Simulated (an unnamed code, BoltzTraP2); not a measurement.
# Band extrema and thermoelectric coefficients of BeP2C (invented, chalcopyrite type), part 4 of 4

How do electrons and holes move in BeP2C (invented, chalcopyrite type)? Find the band edges, their curvature and the transport coefficients against doping.

unnamed code; DFT PBEsol, scalar-relativistic, plane waves, PAW.

So far. Step 9 (Curvature at the band edges): The refined gap is 1.167 eV, 36 meV under the value on the ground-state mesh, which misses an extremum. Step 10 (Boltzmann transport at constant relaxation time): The thermal density-of-states mass of electrons, 0.64 mₑ, agrees with 0.61 mₑ from the curvature and the valley count.

## (11) The same bands in BoltzTraP2

BoltzTraP2 reads the same dense bands, as an independent check.

This step: DFT PBEsol, scalar-relativistic, plane waves, PAW; rigid bands, constant relaxation time (BoltzTraP2 26.3.1).

Started as:

```sh
btp2 -vv -n 4 interpolate -m 5 -e -0.1 -E 0.1 boltztrap.boltztrap
btp2 -vv -n 4 integrate interpolation.bt2 250:800:250
```

Numbers of over 12 decimals in the logs are rounded to 6 here.

Output:

```text
[... loader messages cut ...]
INFO    │ successfully loaded a VASP calculation
INFO    │ Fermi energy: 0.331820
INFO    │ Number of independent second-order linear response tensors: 2
INFO    │ Nvalence (before BANDANA) = 32.0
INFO    │ BANDANA output
INFO    │ 12 0.194014 0.265932 True
INFO    │ 13 0.222189 0.309660 True
INFO    │ 14 0.248977 0.309719 True
INFO    │ 15 0.264644 0.309742 True
INFO    │ 16 0.353894 0.427711 True
INFO    │ 17 0.353942 0.446437 True
INFO    │ 18 0.389417 0.469239 True
INFO    │ 19 0.391309 0.474209 True
INFO    │ 20 0.409346 0.497998 True
INFO    │ 21 0.426373 0.530906 True
INFO    │ Nvalence (after BANDANA chops off low and high lying bands) = 8.0
INFO    │ there are 349 irreducible k points in the input
INFO    │ 1745 irreducible k points have been requested
INFO    │ 16 unique rotations
INFO    │ 27920 total k points in the sphere
INFO    │ 1999 irreducible k points have been generated
INFO    │ the interpolation took 0.628 s
INFO    │ about to save the results to <dir>
INFO    │ saving the results took 0.161 s
INFO    │ successfully loaded a BT2 calculation
INFO    │ Fermi energy: 0.331820
INFO    │ sucessfully loaded interpolation.bt2
INFO    │ rebuilding the bands took 0.938 s
INFO    │ computing the DOS took 0.588 s
INFO    │ smoothing the DOS took 0.000827 s
INFO    │ Temperatures: [250. 500. 750.]
INFO    │ Fermi level from DFT: 0.331820
INFO    │ Refined Fermi level: 0.331793
INFO    │ Intrinsic chemical potential for each T: [0.3317932 0.3317932 0.3317932]
INFO    │ Chemical potentials: [0.21584379 0.21623952 0.21663525 0.21703098 0.21742671 0.21782245
INFO    │  ...
INFO    │ computing the FD moments took 0.379 s
INFO    │ trace output file: interpolation.trace
INFO    │ conductivity/seebeck output file: interpolation.condtens
INFO    │ Hall coefficient output file: interpolation.halltens
INFO    │ JSON output file: interpolation.btj
```

It took 6.9 s on 4 threads of Intel Xeon Platinum 8259CL at 2.50GHz (Skylake/Cascade Lake), shared host; peak memory 1.5 GiB.

Resolved: 1.6 or more steps of the interpolation mesh to the thermal or Fermi wavevector, and some 400 points in the thermal shell; interpolated between the rows of .condtens and .halltens to the stated doping; y agrees with x. Transport, by row:

```csv
T (K),"doping (cm^-3, + holes)",mu - E_VBM (eV),S x (uV/K),S z (uV/K),sigma/tau x (1/(Ω m s)),sigma/tau z (1/(Ω m s)),kappa_e/tau x (W/(m K s)),kappa_e/tau z (W/(m K s)),"R_H xyz, B along z (cm³/C)",resolved by the mesh
250,-1.00e21,1.54,-28.2,-26.2,4.75e19,5.09e19,2.82e14,3.07e14,-0.00482,yes
250,-3.00e20,1.363,-55.6,-45.7,1.52e19,1.88e19,8.94e13,1.08e14,-0.0162,no
250,-1.00e20,1.268,-90,-93.3,5.11e18,6.58e18,2.92e13,3.62e13,-0.041,no
250,-3.00e19,1.209,-166.4,-170.7,1.55e18,1.92e18,7.74e12,9.75e12,-0.143,no
250,-1.00e19,1.175,-251.9,-256.4,5.13e17,6.28e17,2.46e12,3.08e12,-0.459,no
250,-1.00e18,1.12,-445.5,-449.9,5.12e16,6.22e16,2.40e11,3.01e11,-4.75,no
250,1.00e18,0.0811,547.6,547.3,4.31e16,4.23e16,2.10e11,2.39e11,6.91,yes
250,1.00e19,0.0299,350.8,352.5,4.33e17,4.21e17,2.12e12,2.39e12,0.692,yes
250,3.00e19,0.0027,259.5,265.1,1.31e18,1.26e18,6.48e12,7.18e12,0.23,yes
250,1.00e20,-0.0342,167.5,180.3,4.36e18,4.23e18,2.27e13,2.38e13,0.0671,no
250,3.00e20,-0.0839,102.3,112.7,1.27e19,1.35e19,6.91e13,7.25e13,0.0202,no
250,1.00e21,-0.1808,49.8,52.6,3.98e19,4.56e19,2.29e14,2.68e14,0.00546,yes
500,-1.00e21,1.533,-55.7,-52.5,4.67e19,5.03e19,5.51e14,5.91e14,-0.00476,yes
500,-3.00e20,1.351,-104,-93.5,1.50e19,1.80e19,1.69e14,1.96e14,-0.0162,yes
500,-1.00e20,1.249,-165.5,-160.3,5.07e18,6.37e18,5.54e13,6.38e13,-0.0446,yes
500,-3.00e19,1.174,-253.9,-252.4,1.53e18,1.92e18,1.59e13,1.84e13,-0.146,yes
500,-1.00e19,1.12,-344.2,-343.6,5.11e17,6.38e17,5.19e12,6.02e12,-0.442,yes
500,-1.00e18,1.017,-540.6,-540.4,5.11e16,6.37e16,5.13e11,5.96e11,-4.44,yes
500,1.00e18,0.2111,645.4,656.9,4.19e16,4.37e16,4.00e11,4.42e11,6.3,yes
500,1.00e19,0.111,447.7,459.3,4.19e17,4.38e17,4.02e12,4.43e12,0.629,yes
500,3.00e19,0.0616,354.4,366.1,1.26e18,1.32e18,1.21e13,1.33e13,0.209,yes
500,1.00e20,0.0028,255.3,266.9,4.16e18,4.41e18,4.06e13,4.46e13,0.0614,yes
500,3.00e20,-0.0627,172.5,181.9,1.22e19,1.34e19,1.23e14,1.37e14,0.0196,yes
500,1.00e21,-0.1672,99.4,104.8,3.77e19,4.38e19,4.18e14,4.92e14,0.00548,yes
750,-1.00e21,1.521,-83.4,-76.1,4.60e19,4.92e19,7.95e14,8.11e14,-0.00464,yes
750,-3.00e20,1.332,-144.6,-133.6,1.48e19,1.72e19,2.40e14,2.68e14,-0.016,yes
750,-1.00e20,1.218,-218.9,-209.4,5.00e18,6.07e18,7.95e13,8.86e13,-0.0462,yes
750,-3.00e19,1.122,-313.6,-305.9,1.51e18,1.85e18,2.36e13,2.62e13,-0.152,yes
750,-1.00e19,1.046,-405.5,-398.4,5.04e17,6.17e17,7.80e12,8.67e12,-0.454,yes
750,-1.00e18,0.8947,-602.3,-595.5,5.04e16,6.18e16,8.04e11,8.93e11,-4.54,yes
750,1.00e18,0.363,706,717.6,3.90e16,4.30e16,5.93e11,6.93e11,6.01,yes
750,1.00e19,0.2136,508.7,520.3,3.89e17,4.29e17,5.56e12,6.48e12,0.601,yes
750,3.00e19,0.1412,414.8,426.3,1.16e18,1.29e18,1.67e13,1.95e13,0.2,yes
750,1.00e20,0.0585,313.8,324.9,3.85e18,4.29e18,5.56e13,6.51e13,0.0594,yes
750,3.00e20,-0.0255,226.3,236.4,1.13e19,1.28e19,1.66e14,1.97e14,0.0194,yes
750,1.00e21,-0.1416,144,152.2,3.48e19,4.09e19,5.38e14,6.63e14,0.00559,yes
```

## (12) Outcome

```
gap                                                      : 1.167 eV, indirect
valence-band maximum                                     : k = (-0.01, 0.02, 0.01)
conduction-band minimum                                  : Γ–M at 0.94
electron masses (mₑ)                                     : 0.309, 0.431, 0.431
electron valleys                                         : 2
hole valleys                                             : 4
hole masses along [100], from the top branch down (mₑ)   : 0.431, 0.375, 0.431
hole masses along [001], from the top branch down (mₑ)   : 0.93, 0.457, 0.165
Seebeck coefficient at 300 K, n-type 1e19 cm⁻³ (x, y, z) : -274, -274, -279 µV/K
Seebeck coefficient at 300 K, p-type 1e19 cm⁻³ (x, y, z) : 375, 375, 383 µV/K
```

In words: BeP2C (invented, chalcopyrite type) has an indirect gap of 1.17 eV at this level, from k = (-0.01, 0.02, 0.01) to Γ–M at 0.94, with conductivity masses of 0.38 mₑ (from the curvature) for electrons and 0.66 mₑ (thermal average) for holes. The thermal electron mass at 300 K is 0.50 mₑ, far from the curvature value, so the band is not a simple parabola over kT or further valleys take part. A second conduction valley lies only 0.146 eV higher and fills at high doping or temperature. At 1e20 cm⁻³ and 300 K the power factor over τ is larger for holes, by a factor of 2.5; equal relaxation times are assumed, which favours heavy bands. At low doping and high temperature, carriers excited across this gap cut the Seebeck coefficient and raise the Lorenz number. Between 1e17 and 1e18 cm⁻³ the Seebeck coefficient of holes falls by 198 µV/K, the (k/e) ln 10 = 198 µV/K a decade of a non-degenerate gas. Semilocal functionals usually give gaps that are too small, and light masses that are too light along with them. The structure was built on a prototype and is not known to exist; its stability against other structures was not tested.

[Launcher and loader lines and one remark on files are left out of these logs.]

[Logs are printed without paths, hosts, clocks, repeated set-up lines and the standing remarks that a program may print on its own settings, such as how far it seeks lower states.]

[Hosts, paths, dates, database ids (printed as entryN), source tags and the programs' standing remarks are cut or masked in the printed files.]
